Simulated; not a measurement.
## Slab bands of 2 layers of Bi on Au(111)

The cell holds 10 atoms: 8 Au and 2 Bi. Cell: a = 2.885 Å, b = 2.885 Å, c = 39.200 Å, α = 90.0°, β = 90.0°, γ = 60.0°. Vacuum lies along c.

- method: plane-wave DFT, PBE, built-in PAW (and 2 further levels or steps)
- program: unnamed code
- settings of one run: cutoff 420 eV, 18×18×1 k-mesh, Fermi-Dirac occupations, smearing width 0.05 eV, surface 2 layers of Bi on Au(111), PAW set soft 2
- cost: 5 runs, 47 min in all on 4 threads of Arm Neoverse V1, shared host (the runs of this entry)
- notes: The program’s warnings: vacuum density over bound and xc potential rough in thin density. In a stack or overlayer this thin such levels are confined to a layer and are no surface states in the usual sense. Levels are listed where the outer two layers of both faces together hold 0.3 more of the projected weight than an even spread would give them (0.9 at most); these levels are without spin-orbit coupling; free-electron-like surface states are only partly caught by such projections, and levels that are merely confined by the slab can pass too. The in-plane lattice is held at a typed value, so part of the relaxation answers the strain against the functional’s own lattice constant. Image-potential states are missing at this level, since the potential falls off too fast in the vacuum.
- work function, upper face: 3.83 eV
- work function, lower face: 5.26 eV
- largest split over 2k that stays linear in k: 0.813 eV Å
- level with weight on the outer layers nearest the Fermi level at K: 1.42 eV
- level with weight on the outer layers nearest the Fermi level at M: -0.379 eV

7 levels at the symmetry points, from 3 eV under the Fermi level to 2.0 eV over it, pass the bound for weight on the outer layers; the nearest lies at -0.38 eV at M. Atoms moved by up to 2.1 Å in the relaxation, so the end structure is to be read from its coordinates and not from the name.

[Hosts, paths, dates, database ids (printed as entryN), source tags and the programs' standing remarks are cut or masked in the printed files.]

[Maps of the electrostatic potential energy from the program leave out the sawtooth potential of an applied field or a dipole correction, so their vacuum need not be flat; planar profiles and work functions include it.]
